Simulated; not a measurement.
## BaPbO3 (model cell, started as cubic perovskite with Pb in the octahedra): a soft mode frozen in

Which phase does BaPbO3 (model cell, started as cubic perovskite with Pb in the octahedra) fall into along its unstable mode, and how much energy does it gain?

Calculated with an electronic-structure code; DFT PBEsol, scalar-relativistic, plane waves, PAW; PAW set soft_1.

This is a report of a sequence of runs, with most program output left out.

The structure was built from a prototype and need not be the compound's stable phase.

### Step 1. The starting structure

The structure is cubic, space group Pm-3m (No. 221). Conventional cell: a = 4.281 Å, b = 4.281 Å, c = 4.281 Å, α = 90.00°, β = 90.00°, γ = 90.00°. Ba has 12 O at 3.03 Å nearest. Pb has 6 O at 2.14 Å nearest. Nearest to O lie 2 Pb at 2.14 Å and 4 Ba at 3.03 Å. Farther neighbours and most contacts between anions are not listed.

Coordinates:

```cif
data_structure
_symmetry_space_group_name_H-M 'P 1'
_symmetry_Int_Tables_number 1
_cell_length_a 4.2811
_cell_length_b 4.2811
_cell_length_c 4.2811
_cell_angle_alpha 90.000
_cell_angle_beta 90.000
_cell_angle_gamma 90.000
_cell_volume 78.46
loop_
_atom_site_label
_atom_site_type_symbol
_atom_site_fract_x
_atom_site_fract_y
_atom_site_fract_z
_atom_site_occupancy
Ba1 Ba 0.00000 0.00000 0.00000 1
Pb2 Pb 0.50000 0.50000 0.50000 1
O3 O 0.50000 0.50000 0.00000 1
O4 O 0.50000 0.00000 0.50000 1
O5 O 0.00000 0.50000 0.50000 1
```

### Step 2. Response at finite wavevector

The cell comes from relaxations at this level that are not shown. Stability and thermal properties need the whole zone. Linear response on a 4×4×4 q mesh gives force constants as far as a supercell of that size would.

The input, input.yaml:

```yaml
crystal:
  lattice:
    - [4.2810551391, 0.0, 0.0]
    - [0.0, 4.2810551391, 0.0]
    - [0.0, 0.0, 4.2810551391]
  atoms:
    - { symbol: Ba, position: [0.0, 0.0, 0.0] }
    - { symbol: Pb, position: [0.5, 0.5, 0.5] }
    - { symbol: O, position: [0.5, 0.5, 0.0] }
    - { symbol: O, position: [0.5, 0.0, 0.5] }
    - { symbol: O, position: [0.0, 0.5, 0.5] }
kpoints:
  mp_grid: { grid: [8, 8, 8] }
hamiltonian:
  xc: pbesol
  pseudopotentials: { kind: paw, paw: { folder: soft_1 }, xc_functional: pbe }
scf:
  occupations: { method: methfessel_paxton, width: 0.2 }
output:
  eigenvalues: true
phonons:
  method: dfpt
  qmesh: [4, 4, 4]
  temperatures: { t_max: 1000, t_step: 50 }
  qpath:
    path:
      - [[0.0, 0.0, 0.0], [0.0, 0.5, 0.0], [0.5, 0.5, 0.0], [0.0, 0.0, 0.0], [0.5, 0.5, 0.5], [0.0, 0.5, 0.0]]
      - [[0.5, 0.5, 0.5], [0.5, 0.5, 0.0]]
    npoints: 10
```

Started as:

```
dft run input.yaml --threads 4 --pin off --max-ram 16384MiB --backend cpu --events-out ev --progress --plain --runs-dir out
```

The job ended after 13 min (4 threads of Arm Neoverse V1, shared host; peak memory 2.7 GiB).

Numbers from this step:

- volume per atom: 15.69 Å³
- gap on the k-mesh: 0 eV
- sum-rule residual before enforcement: 4.66e-5 eV/Å²
- lowest frequency on the path: -163.4 cm⁻¹
- point group: m-3m
- highest frequency on the path or at a solved wavevector: 659.7 cm⁻¹
- highest optical mode at the zone centre (no LO-TO term): 564.3 cm⁻¹
- lowest optical zone-centre mode: 44.04 cm⁻¹
- lowest mode on the q mesh (acoustic modes at Γ apart): -163.4 cm⁻¹

Frequencies (cm⁻¹) solved at each irreducible wavevector; negative means imaginary. Frequencies by wavevector, by row:

| q in reciprocal lattice units | star | mode 1 | mode 2 | mode 3 | mode 4 | mode 13 | mode 14 | mode 15 |
| --- | --- | --- | --- | --- | --- | --- | --- | --- |
| 0 0 0 | 1 | 0 | 0 | 0 | 44 | 564.3 | 564.3 | 564.3 |
| 0 0 0.25 | 6 | 40.2 | 40.2 | 59.9 | 59.9 | 568.2 | 568.2 | 579 |
| 0 0 -0.5 | 3 | 52.5 | 52.5 | 72.5 | 72.5 | 572 | 572 | 591.3 |
| 0 0.25 0.25 | 12 | -80 | 35.9 | 51.6 | 76.1 | 501.4 | 572.1 | 626.7 |
| 0 0.25 -0.5 | 12 | -108.5 | 51.8 | 57.9 | 64.5 | 468.1 | 576 | 635.8 |
| 0 -0.5 -0.5 | 3 | -150.2 | 27.5 | 27.5 | 60.7 | 310.4 | 579.8 | 642.3 |
| 0.25 0.25 0.25 | 8 | -99.3 | -62.3 | -62.3 | 56.7 | 503.8 | 503.8 | 646.5 |
| 0.25 0.25 -0.5 | 12 | -125 | -93.5 | -68.7 | 61.3 | 451.5 | 507 | 652.7 |
| 0.25 -0.5 -0.5 | 6 | -157.7 | -113.9 | -113.9 | 63.8 | 316.1 | 493.3 | 656.5 |
| -0.5 -0.5 -0.5 | 1 | -163.4 | -163.4 | -163.4 | 65.6 | 319.8 | 319.8 | 658.3 |

Interpolated from a 4×4×4 q mesh. The phonon branches at the labelled points (cm⁻¹):

| point | branch 1 | branch 2 | branch 3 | branch 4 | branch 12 | branch 13 | branch 14 | branch 15 |
| --- | --- | --- | --- | --- | --- | --- | --- | --- |
| Γ | 0 | 0 | 0 | 44 | 131 | 564 | 564 | 564 |
| halfway | 40 | 40 | 60 | 60 | 223 | 568 | 568 | 579 |
| X | 52 | 52 | 72 | 72 | 282 | 572 | 572 | 591 |
| halfway | -108 | 52 | 58 | 64 | 286 | 468 | 576 | 636 |
| M | -150 | 28 | 28 | 61 | 293 | 310 | 580 | 642 |
| halfway | -80 | 36 | 52 | 76 | 265 | 501 | 572 | 627 |
| Γ | 0 | 0 | 0 | 44 | 131 | 564 | 564 | 564 |
| halfway | -99 | -62 | -62 | 57 | 271 | 504 | 504 | 646 |
| R | -163 | -163 | -163 | 66 | 241 | 320 | 320 | 658 |
| halfway | -125 | -94 | -69 | 61 | 275 | 452 | 507 | 653 |
| X | 52 | 52 | 72 | 72 | 282 | 572 | 572 | 591 |
| jump to R | -163 | -163 | -163 | 66 | 241 | 320 | 320 | 658 |
| halfway | -158 | -114 | -114 | 64 | 268 | 316 | 493 | 656 |
| M | -150 | 28 | 28 | 61 | 293 | 310 | 580 | 642 |

Symmetry leaves 10 wavevectors to solve. The lowest mode among them, the acoustic zeros apart, lies at q = (-0.5, -0.5, -0.5) and is imaginary, 163.4i cm⁻¹, so the energy falls along it.

### Step 3. The mode frozen in, largest atomic shift 0 Å

The mode followed lies at q = (-0.5, -0.5, -0.5) with frequency 163.4i cm⁻¹ and is 3-fold degenerate, the softest among the wavevectors solved. At small amplitude the distorted cell has space group no. 167 by a symmetry search on the positions. The undistorted cell that holds it gives the zero of energy on the same k mesh.

System of this step: BaPbO3 (model cell, started as cubic perovskite with Pb in the octahedra). The structure is cubic, space group Pm-3m (No. 221). Conventional cell: a = 4.281 Å, b = 4.281 Å, c = 4.281 Å, α = 90.00°, β = 90.00°, γ = 90.00°. Nearest to Ba lie 12 O at 3.03 Å. Pb has 6 O at 2.14 Å nearest. Nearest to O lie 2 Pb at 2.14 Å and 4 Ba at 3.03 Å. Farther neighbours and most contacts between anions are not listed.

input.yaml, the sections that differ from step 2:

```yaml
crystal:
  lattice:
    - [4.2810551391, 4.2810551391, 0.0]
    - [4.2810551391, 0.0, 4.2810551391]
    - [4.2810551391, 0.0, -4.2810551391]
  atoms:
    - { symbol: Ba, position: [0.0, 0.0, 1.0] }
    - { symbol: Ba, position: [0.0, 0.5, 0.5] }
    - { symbol: Pb, position: [0.5, 0.25, 0.75] }
    - { symbol: Pb, position: [0.5, 0.75, 0.25] }
    - { symbol: O, position: [0.5, 0.5, 0.5] }
    - { symbol: O, position: [0.5, 0.0, 0.0] }
    - { symbol: O, position: [0.0, 0.0, 0.5] }
    - { symbol: O, position: [0.0, 0.5, 0.0] }
    - { symbol: O, position: [0.5, 0.0, 0.5] }
    - { symbol: O, position: [0.5, 0.5, 0.0] }
output:
  forces: true
  stress: true
  eigenvalues: true
# kpoints, hamiltonian, scf: as in step 2
# phonons: removed
```

It took 5.4 s on 4 threads; peak memory 0.64 GiB; 20 s of CPU time.

This step gave:

```
pressure                         : 0.03652 GPa
energy from the undistorted cell : 0 meV/atom
```

The run ends at a pressure of 0.04 GPa.

### Step 4. The mode frozen in, largest atomic shift 0.32 Å

The atoms are moved along the unstable eigenvector, the largest shift by 0.32 Å, with the cell fixed.

input.yaml, the sections that differ from step 3:

```yaml
crystal:
  lattice:
    - [4.2810551391, 4.2810551391, 0.0]
    - [4.2810551391, 0.0, 4.2810551391]
    - [4.2810551391, 0.0, -4.2810551391]
  atoms:
    - { symbol: Ba, position: [0.0, 0.0, 1.0] }
    - { symbol: Ba, position: [0.0, 0.5, 0.5] }
    - { symbol: Pb, position: [0.5, 0.25, 0.75] }
    - { symbol: Pb, position: [0.5, 0.75, 0.25] }
    - { symbol: O, position: [0.4471452334, 0.5, 0.5] }
    - { symbol: O, position: [0.5528547666, 0.0, 0.0] }
    - { symbol: O, position: [0.0, 0.0528547666, 0.5] }
    - { symbol: O, position: [0.0, 0.4471452334, 0.0] }
    - { symbol: O, position: [0.5528547666, -0.0528547666, 0.5] }
    - { symbol: O, position: [0.4471452334, 0.5528547666, 0.0] }
# kpoints, hamiltonian, scf, output: as in step 3
```

Elapsed: 11 s, on 4 threads; peak memory 0.78 GiB.

Numbers from this step:

```yaml
pressure: -0.1209 GPa
gap_on_the_k_mesh: 0.2717 eV
energy_from_the_undistorted_cell: -27.05 meV/atom
```

The energy, extrapolated to zero smearing, is -27.05 meV/atom against the undistorted cell.

The run ends at a pressure of -0.12 GPa, with forces up to 0.11 eV/Å.

### Step 5. Energy along the mode, all amplitudes (two of the runs are shown above)

An imaginary frequency means negative curvature, so the energy should fall and then rise again as anharmonic terms take over.

This step gave:

```
depth at the lowest point sampled  : 27.05 meV/atom
largest atomic shift at that point : 0.32 Å
```

Table of energy from the parent by largest atomic shift:

| largest atomic shift (Å) | energy from the parent (meV/atom) |
| --- | --- |
| 0.000 | 0 |
| 0.040 | -0.701 |
| 0.080 | -2.75 |
| 0.140 | -7.98 |
| 0.220 | -17.2 |
| 0.320 | -27.1 |
| 0.450 | -23.0 |
| 0.600 | 36.9 |

Displacement at unit largest shift by atom:

| atom | x (Å) | y (Å) | z (Å) | size |
| --- | --- | --- | --- | --- |
| Ba1 | 0.000 | 0.000 | 0.000 | 0.000 |
| Ba2 | 0.000 | 0.000 | 0.000 | 0.000 |
| Pb3 | 0.000 | 0.000 | 0.000 | 0.000 |
| Pb4 | 0.000 | 0.000 | 0.000 | 0.000 |
| O5 | -0.707 | -0.707 | 0.000 | 1.000 |
| O6 | 0.707 | 0.707 | 0.000 | 1.000 |
| O7 | 0.707 | 0.000 | 0.707 | 1.000 |
| O8 | -0.707 | 0.000 | -0.707 | 1.000 |
| O9 | 0.000 | 0.707 | -0.707 | 1.000 |
| O10 | 0.000 | -0.707 | 0.707 | 1.000 |

The lowest of the steps tried is at 0.32 Å, 27.1 meV/atom below the parent; the bottom of the well need not coincide with a step.

### Step 6. Relaxation from the frozen mode

Starting from the lowest point found, all atoms and the cell are let go, so that strain and other modes of the same symmetry can join in.

input.yaml: that of step 4 with these lines changed.

```diff
@@ -27 +27,6 @@
   eigenvalues: true
+relax:
+  adjacent_minimum: "off"
+  f_tol: 0.002
+  max_steps: 120
+  cell: { stress_tol: 0.03 }
```

Elapsed: 75 s, on 4 threads; peak memory 0.81 GiB.

The steps of the relaxation:

| step | energy less that of the first step (eV) | largest force component (eV/Å) | pressure (GPa) | volume (Å³) |
| --- | --- | --- | --- | --- |
| 1 | 0.0000 | 0.0753 | -0.12 | 156.92 |
| 2 | -0.0213 | 0.0493 | 0.73 | 155.51 |
| 3 | -0.0340 | 0.0277 | -0.26 | 156.93 |
| 4 | -0.0371 | 0.0037 | 0.11 | 156.49 |
| 5 | -0.0369 | 0.0001 | 0.00 | 156.62 |
| 6* | -0.0372 | 0.0003 | 0.00 | 156.62 |
| 7 | -0.0373 | 0.0000 | 0.00 | 156.62 |
| 8* | -0.0373 | 0.0000 | 0.00 | 156.62 |

Relaxation steps marked * repeat the geometry before them on a plane-wave basis chosen anew for their cell, so energy and pressure can jump there.

Forces are held to the 12 operations that the run works with; a distortion that breaks them can't arise in this run.

| conventional cell, symmetrised | before | after | change |
| --- | --- | --- | --- |
| a (Å) | 6.054 | 6.097 | +0.7 % |
| b (Å) | 6.054 | 6.097 | +0.7 % |
| c (Å) | 14.830 | 14.595 | -1.6 % |
| volume (Å³/atom) | 15.69 | 15.66 | -0.2 % |

The atoms that moved most (Å, as changes of fractional coordinates times the final cell):

| atom | dx | dy | dz | length |
| --- | --- | --- | --- | --- |
| O5 | -0.045 | -0.045 | 0.000 | 0.064 |
| O8 | -0.045 | 0.000 | -0.045 | 0.064 |
| O10 | 0.000 | -0.045 | 0.045 | 0.064 |
| O7 | 0.045 | 0.000 | 0.045 | 0.064 |
| O6 | 0.045 | 0.045 | 0.000 | 0.064 |
| O9 | 0.000 | 0.045 | -0.045 | 0.064 |

Final coordinates:

```cif
data_structure
_symmetry_space_group_name_H-M 'P 1'
_symmetry_Int_Tables_number 1
_cell_length_a 6.0971
_cell_length_b 6.0971
_cell_length_c 6.0049
_cell_angle_alpha 90.000
_cell_angle_beta 59.491
_cell_angle_gamma 60.000
_cell_volume 156.62
loop_
_atom_site_label
_atom_site_type_symbol
_atom_site_fract_x
_atom_site_fract_y
_atom_site_fract_z
_atom_site_occupancy
Ba1 Ba 0.00000 0.00000 0.00000 1
Ba2 Ba 0.00000 0.50000 0.50000 1
Pb3 Pb 0.50000 0.25000 0.75000 1
Pb4 Pb 0.50000 0.75000 0.25000 1
O5 O 0.43661 0.50000 0.50000 1
O6 O 0.56339 0.00000 0.00000 1
O7 O 0.00000 0.06339 0.50000 1
O8 O 0.00000 0.43661 0.00000 1
O9 O 0.56339 0.93661 0.50000 1
O10 O 0.43661 0.56339 0.00000 1
```

Numbers from this step:

* pressure: -0.001204 GPa
* volume per atom: 15.66 Å³
* gap on the k-mesh: 0.3280 eV

The distorted start has space group R-3c; the relaxation ends in R-3c.

### Step 7. The new phase in its own primitive cell

The relaxed structure is symmetrised, reduced to its primitive cell and relaxed tightly, as its phonons need.

The input, input.yaml:

```yaml
crystal:
  lattice:
    - [3.0485321433, 1.7600708536, 4.8649178829]
    - [-3.0485321433, 1.7600708536, 4.8649178829]
    - [0.0, -3.5201417071, 4.8649178829]
  atoms:
    - { symbol: Ba, position: [0.75, 0.75, 0.75] }
    - { symbol: Ba, position: [0.25, 0.25, 0.25] }
    - { symbol: Pb, position: [0.5, 0.5, 0.5] }
    - { symbol: Pb, position: [0.0, 0.0, 0.0] }
    - { symbol: O, position: [0.6866062664, 0.25, 0.8133937336] }
    - { symbol: O, position: [0.3133937336, 0.75, 0.1866062664] }
    - { symbol: O, position: [0.8133937336, 0.6866062664, 0.25] }
    - { symbol: O, position: [0.1866062664, 0.3133937336, 0.75] }
    - { symbol: O, position: [0.25, 0.8133937336, 0.6866062664] }
    - { symbol: O, position: [0.75, 0.1866062664, 0.3133937336] }
kpoints:
  mp_grid: { grid: [6, 6, 6] }
hamiltonian:
  xc: pbesol
  pseudopotentials: { kind: paw, paw: { folder: soft_1 }, xc_functional: pbe }
scf:
  occupations: { method: fixed }
output:
  forces: true
  stress: true
  eigenvalues: true
relax:
  adjacent_minimum: "off"
  f_tol: 0.001
  max_steps: 60
  cell: { stress_tol: 0.01 }
```

Run time: 21 s. Hardware: 4 threads; peak memory 0.67 GiB.

Little changed from the start: no atom moved by 0.005 Å and no cell edge by 0.1 %.

Numbers from this step:

| Item | Value |
| --- | --- |
| pressure | 0.001228 GPa |
| gap on the k-mesh | 0.3269 eV |
| volume per atom | 15.67 Å³ |
| direct gap on mesh | 0.4004 eV |

The largest force component left is 0.11 meV/Å and the pressure is 0.001 GPa, within the tolerances set. The cell now holds 15.67 Å³/atom.

[end of part 1 of 2]

[Logs are printed without paths, hosts, clocks, repeated set-up lines and the standing remarks that a program may print on its own settings, such as how far it seeks lower states.]

[Hosts, paths, dates, database ids (printed as entryN), source tags and the programs' standing remarks are cut or masked in the printed files.]
